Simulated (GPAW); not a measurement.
Entries from a set of simulations; values are calculated unless marked as measured.

### Screening of a field by alpha-In2Te3 ferroelectric layer monolayer

The cell holds 5 atoms: 3 Te and 2 In. Cell: a = 4.389 Å, b = 4.389 Å, c = 21.378 Å, α = 90.0°, β = 90.0°, γ = 120.0°. Vacuum lies along c.

| Property | Result |
| --- | --- |
| method | GPAW, PAW setups; slab in vacuum (and 2 further levels or steps) |
| program | GPAW 26.7.0 |
| settings of one run | mode pw, cutoff 400 eV, PBE, k mesh (9, 9), fermi-dirac smearing, smearing width 0.05 eV, nbands 160, dipole on, probe 4.8 Å, vac 7 Å |
| cost | 10 runs, 31 min in all on 1 thread of Intel Xeon Platinum 8488C (Sapphire Rapids), shared host (the runs of this entry) |
| notes | The levels nearest the Fermi level on the mesh lie 0.642 eV apart, so the slab is gapped there: the smearing puts the Fermi level inside the gap, and from either face the ionisation energy is the work function plus 0.38 eV. Both are Kohn-Sham levels on the mesh, and semilocal gaps are too small, so the affinity tends to come out too large and the ionisation energy too small. The relaxation of atoms and cell ran in a fully periodic cell without the dipole layer, so the atoms of this polar layer felt a small spurious field. The layer’s cell and atoms come from the relaxation; spin-orbit coupling and temperature are left out. |
| work function, upper and lower face (Fermi level placed in the gap by the smearing) | 5.158 and 4.308 eV |
| ionisation energy from the upper face (highest filled level on the mesh) | 5.54 eV |
| electron affinity from the upper face (lowest empty Kohn-Sham level on the mesh) | 4.90 eV |
| dipole along the normal | -0.0792 e Å |
| induced dipole per field | 0.884 e Å per V/Å |
| out-of-plane polarisability per area, α/(ε0 A) | 9.59 Å |

The field induces 0.884 e Å per V/Å, a polarisable thickness α/(ε0 A) of 9.59 Å beside 7.38 Å between the outermost nuclei. A perfect conductor would give the distance between its two image planes; a dielectric of thickness t gives t(1 - 1/ε). The two faces differ by 0.85 eV, the step that the slab's dipole makes (e p/(ε0 A) gives 0.86 eV), so the dipole layer is needed.

[Hosts, paths, dates, database ids (printed as entryN), source tags and the programs' standing remarks are cut or masked in the printed files.]
